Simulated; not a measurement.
# Random alloy of the zinc-blende InAs-InSb line, x = 0.625 (64 atoms): cost and accuracy of settings, part 3 of 3

One fixed geometry of random alloy of the zinc-blende InAs-InSb line, x = 0.625 (64 atoms) is solved on a ladder of settings. A setting counts as converged where the r.m.s. difference of forces stays under 1 % of the r.m.s. force.

Kohn-Sham DFT, PBE, PAW (set soft_2), plane waves.

The cell: 32 In, 12 As and 20 Sb. The host structure and its lattice constant were typed by rule, without a check against the phase diagram. Only the Γ point is sampled in the main run, in a cell whose shortest periodic width is 13 Å. Spin–orbit coupling is left out.

So far. Step 8 (Cutoff 600 eV): Forces differ from the reference by 0.11 meV/Å r.m.s., 0.027 % of their size, well within a tolerance of 1 %; the energy by -1.3 meV/atom. Step 9 (Another setting: total_charge = -1): Forces differ from the reference by 5.5 meV/Å r.m.s., 1.4 % of their size.

## (11) The reference in detail (continued)

Valence density in the ac plane at fractional y = 0.122, with atoms of As and Sb within 0.2 Å of it. It is the smooth field of the valence electrons, not physical close to the nuclei.

Ten steps, logarithmic in the rise over the least value, from '0' (0 e/Å³) to '9' (21 e/Å³), each cell a mean:
```
000000000001111110000000000001111100
000000000012354321000000000012354211
000000000013798521000000000013799521
000000000013687521000000000013698521
000000000012233211000000000011233210
000000000001111100000000000000111000
001111110000000000001111110000000000
012454321000000000012455321000000000
124798521000000000013698631000000000
113687421000000000013687521000000000
012233210000000000011233211000000000
001111100000000000000111100000000000
000000000001111110000000000001111110
000000000012354311000000000012354321
000000000124798521000000000113798521
000000000113687421000000000013687521
000000000012333211000000000012233211
000000000001111100000000000001111100
001111100000000000001111110000000000
012344211000000000012455311000000000
013798521000000000013799621000000000
013798421000000000012688421000000000
012233210000000000011233210000000000
000111000000000000000011000000000000
```
Columns run along a (12.9 Å), rows up along c (12.9 Å). Atoms in or near the plane, at fractional coordinates: As at (0.12, 0.12), Sb at (0.37, 0.37), Sb at (0.12, 0.63), Sb at (0.38, 0.87), As at (0.63, 0.13), Sb at (0.88, 0.37), Sb at (0.63, 0.63), As at (0.87, 0.87).

Mean intrinsic-atomic-orbital charges: As -0.26, In +0.06, Sb +0.06 e. Charges this small depend on the projection, at times even in sign. The charge on In changes by -0.075 e for each Sb neighbour that takes the place of another kind, on average. Mean Bader charges: As -0.73, In +0.56, Sb -0.45 e. Within 0.4 eV of the Fermi level the largest share is Sb p (44 % of the projected weight).

## (12) Distances and neighbours

These statistics describe the geometry on which the runs were made.

Density 5.38 g/cm³, 33.78 Å³ an atom.

g(r), total and by pair (bins of 0.2 Å):

```csv
r (Å),total,In-In,In-Sb,In-As,Sb-Sb,Sb-As,As-As
2.70,3.38,0.00,6.50,7.25,0.00,0.00,0.00
2.90,3.47,0.00,7.25,6.45,0.00,0.00,0.00
3.10,0.00,0.00,0.00,0.00,0.00,0.00,0.00
3.30,0.00,0.00,0.00,0.00,0.00,0.00,0.00
3.50,0.00,0.00,0.00,0.00,0.00,0.00,0.00
3.70,0.00,0.00,0.00,0.00,0.00,0.00,0.00
3.90,0.00,0.00,0.00,0.00,0.00,0.00,0.00
4.10,0.00,0.00,0.00,0.00,0.00,0.00,0.00
4.30,0.00,0.00,0.00,0.00,0.00,0.00,0.00
4.50,6.70,13.95,0.00,0.00,12.40,13.10,13.25
4.70,1.02,1.49,0.00,0.00,3.21,2.01,2.79
4.90,0.00,0.00,0.00,0.00,0.00,0.00,0.00
5.10,0.00,0.00,0.00,0.00,0.00,0.00,0.00
5.30,5.19,0.00,10.24,10.53,0.00,0.00,0.00
5.50,0.43,0.00,0.96,0.69,0.00,0.00,0.00
5.70,0.00,0.00,0.00,0.00,0.00,0.00,0.00
5.90,0.00,0.00,0.00,0.00,0.00,0.00,0.00
6.10,0.00,0.00,0.00,0.00,0.00,0.00,0.00
6.30,0.01,0.00,0.00,0.00,0.11,0.00,0.00
6.50,1.92,3.86,0.00,0.00,3.59,4.12,3.43
6.70,0.00,0.00,0.00,0.00,0.00,0.00,0.00
6.90,0.08,0.00,0.22,0.05,0.00,0.00,0.00
7.10,3.17,0.00,6.28,6.48,0.00,0.00,0.00
7.30,0.00,0.00,0.00,0.00,0.00,0.00,0.00
7.50,0.00,0.00,0.00,0.00,0.00,0.00,0.00
7.70,0.00,0.00,0.00,0.00,0.00,0.00,0.00
7.90,5.12,10.26,0.00,0.00,9.95,10.69,9.50
```

Bonds by pair of elements; cutoffs follow the first minimum of g(r), held within bounds set by covalent radii, and pairs that aren't listed don't count as bonded:

```csv
pair A-B,cutoff (Å),bonds,mean length (Å),spread (Å),shortest (Å),B about A,A about B
In-Sb,3.29,80,2.8,0.028,2.71,2.5,4
In-As,3.23,48,2.80,0.024,2.75,1.5,4
```

How many atoms have how many bonded neighbours:

```csv
element,mean,4
As,4,12
In,4,32
Sb,4,20
```

Bond angles (no mean is given where the spread exceeds 20°):

```csv
angle,count,mean (°),spread (°)
In-Sb-In,120,110,0.8
As-In-Sb,88,109,0.8
Sb-In-Sb,76,110,0.9
In-As-In,72,110,0.8
As-In-As,28,109,0.8
```

Rings of the network by King's shortest-path rule, up to 12 atoms, one path for each pair of neighbours; H, halogens, alkali and alkaline-earth atoms are left out, and the last column divides by all other atoms, bonded or not:

```csv
ring size (atoms),rings,per network atom
6,126,1.97
```

By these cutoffs all As atoms have 4, all In atoms have 4 and all Sb atoms have 4 bonded neighbours. The In-Sb-In angle averages 110° with a spread of 0.8°. All rings counted have 6 atoms.

A closer look about In23, which bears the longest force: 17 atoms, nearest first, numbered in the order of the input, with positions taken from that point.

```csv
atom,x,y,z,distance (Å),bonds,intrinsic-atomic-orbital charge (e),Fx,Fy,Fz (eV/Å)
In23,0.00,0.00,0.00,0.00,4,0.03,-0.82,-0.92,0.08
Sb24,1.57,1.56,1.56,2.71,4,0.05,0.46,0.40,0.45
As18,-1.65,-1.67,1.57,2.82,4,-0.26,0.03,0.26,0.05
Sb30,1.60,-1.64,-1.64,2.82,4,0.05,-0.23,0.01,-0.04
Sb28,-1.64,1.59,-1.65,2.82,4,0.06,0.11,-0.28,0.02
In5,-0.03,3.19,3.21,4.53,4,0.10,-1.04,-0.03,-0.23
In33,3.20,3.20,-0.06,4.53,4,0.10,1.00,-0.09,0.16
In1,-3.22,3.19,-0.05,4.53,4,0.18,-0.83,0.65,0.57
In51,3.20,-0.08,3.21,4.54,4,0.04,0.59,0.86,0.34
In21,-0.04,-3.24,3.20,4.55,4,0.02,-0.28,0.45,-0.73
In13,-0.04,3.21,-3.24,4.56,4,0.02,0.58,-0.45,-0.68
In59,3.21,-0.03,-3.25,4.57,4,0.09,-0.03,1.06,-0.09
In19,-3.26,-0.02,3.21,4.57,4,0.24,0.02,-0.04,-0.07
In49,3.22,-3.26,-0.04,4.58,4,-0.06,0.10,-0.04,0.00
In17,-3.25,-3.25,-0.04,4.60,4,0.18,0.46,0.32,-0.51
In27,-3.25,-0.02,-3.28,4.62,4,0.04,-0.59,-0.45,0.54
In29,-0.02,-3.26,-3.29,4.63,4,0.02,-0.63,-0.34,0.79
```

The column of bonds counts only the pairs In-Sb within 3.29 Å, In-As within 3.23 Å; other neighbours, such as metal atoms beside each other in a compound, aren't counted, and periodic images can show an atom twice.

## (13) Summary of results

| Item | Value |
| --- | --- |
| free energy per atom | -5735.9085 eV/atom |
| density | 5.384 g/cm³ |
| pressure | 1.103 GPa |
| r.m.s. force component | 0.3859 eV/Å |
| wall time of the 8 DFT runs | 38 min |

In words: Tightening the reference moves its forces by 0.027 % with a cutoff of 600 eV and 6.3 % with the k-mesh 2×2×2, so it isn't converged in k-sampling. Of the other numerical variants, support functions low (0.074 %) stays within 1 % of the reference. Among the changes of functional, dispersion, potentials or spin set against this reference, functional LDA moves the forces most, by 34 meV/Å r.m.s. (8.8 %). Differences between support functions and plane waves include what basis error the plane-wave run still has.

Levels near the Fermi energy are neither full nor empty under the smearing, so no gap is quoted. With the cutoffs above, all As atoms have 4, all In atoms have 4 and all Sb atoms have 4 bonded neighbours.

What to keep in mind: The geometry was built by rule, was displaced at random and isn't relaxed at this level: its force components are 0.39 eV/Å r.m.s. Charged cells carry a uniform neutralising background, with no correction for images.

Wall times in the study that this comes from, which may hold more runs than are used here (SCF and DOS, In8Sb5As3, 64 atoms), all on 4 threads of Arm Neoverse N1, shared host:

| level | charge | k-mesh | cutoff | wall time |
| --- | --- | --- | --- | --- |
| PBE | 0 | 1×1×1 | 420 eV | 5.7 min |
| PBE, low-accuracy support functions | 0 | 1×1×1 | 420 eV | 5.1 min |
| PBE | 0 | 1×1×1 | 500 eV | 1.9 min |
| PBE | 0 | 2×2×2 | 420 eV | 18 min |
| BLYP | 0 | 1×1×1 | 420 eV | 93 s |
| LDA | 0 | 1×1×1 | 420 eV | 95 s |
| PBE | 0 | 1×1×1 | 600 eV | 2.5 min |
| PBE | -1 | 1×1×1 | 420 eV | 85 s |

[Logs are printed without paths, hosts, clocks, repeated set-up lines and the standing remarks that a program may print on its own settings, such as how far it seeks lower states.]

[Hosts, paths, dates, database ids (printed as entryN), source tags and the programs' standing remarks are cut or masked in the printed files.]
